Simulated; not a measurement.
An input for the program (ZnGaAsSe (zincblende [110] superlattice) (Pmn2_1)):

The structure was built from a prototype and need not be the compound's stable phase.

```yaml
crystal:
  lattice:
    - [3.9474902952, 0.0, 0.0]
    - [0.0, 5.5868517694, -4.51859e-05]
    - [0.0, -6.39026e-05, 7.9126619989]
  atoms:
    - { symbol: Zn, position: [0.0, 0.0023672266, 0.1195904143] }
    - { symbol: Se, position: [0.5, 0.2571568291, 0.1268947761] }
    - { symbol: Zn, position: [0.5, 0.502451276, 0.3810019421] }
    - { symbol: Se, position: [0.0, 0.7571750572, 0.3737341207] }
    - { symbol: Ga, position: [0.0, -0.0029357275, 0.6338802184] }
    - { symbol: As, position: [0.5, 0.243410186, 0.6207921976] }
    - { symbol: Ga, position: [0.5, 0.497005228, 0.8667685956] }
    - { symbol: As, position: [0.0, 0.7433699246, 0.87979328] }
kpoints:
  mp_grid: { grid: [6, 4, 4] }
  band_path:
    path:
      - [0.0, 0.0, 0.0]
      - [-0.5, 0.0, 0.0]
      - [-0.5, 0.0, 0.5]
      - [0.0, 0.0, 0.5]
      - [0.0, -0.5, 0.5]
      - [-0.5, -0.5, 0.5]
      - [-0.5, -0.5, 0.0]
      - [0.0, -0.5, 0.0]
    npoints: 1
hamiltonian:
  xc: lda
  pseudopotentials: { kind: paw_fr, paw: { folder: soft_1 }, xc_functional: pbe }
scf:
  occupations: { method: fermi_dirac, width: 0.02 }
  n_extra_bands: 12
magnetization:
  noncollinear: true
  spin_orbit: true
output:
  eigenvalues: true
```

```sh
dft run input.yaml --threads 4 --pin off --max-ram 17510MiB --backend cpu --events-out ev --progress --plain --runs-dir out
```

**Question.** How long will it take on 4 threads of Arm Neoverse V1, shared host, and how much memory?

It took 2.4 min; on shared hardware allow 72 s to 4.8 min. Peak host memory was 2.8 GiB. The sizes that set the cost: 3409 plane waves a state, 40 irreducible k points and 11 SCF cycles.

[Paths, hosts, dates, memory and timing lines, banners, echoed tables and standing remarks are left out of the program output.]

[Logs are printed without paths, hosts, clocks, repeated set-up lines and the standing remarks that a program may print on its own settings, such as how far it seeks lower states.]

[Runs of the session that timed out or met a known fault of the program may be left out.]

[Cells called generated may have been cut or substituted from an entry of the Crystallography Open Database or the Materials Project.]

[Hosts, paths, dates, database ids (printed as entryN), source tags and the programs' standing remarks are cut or masked in the printed files.]
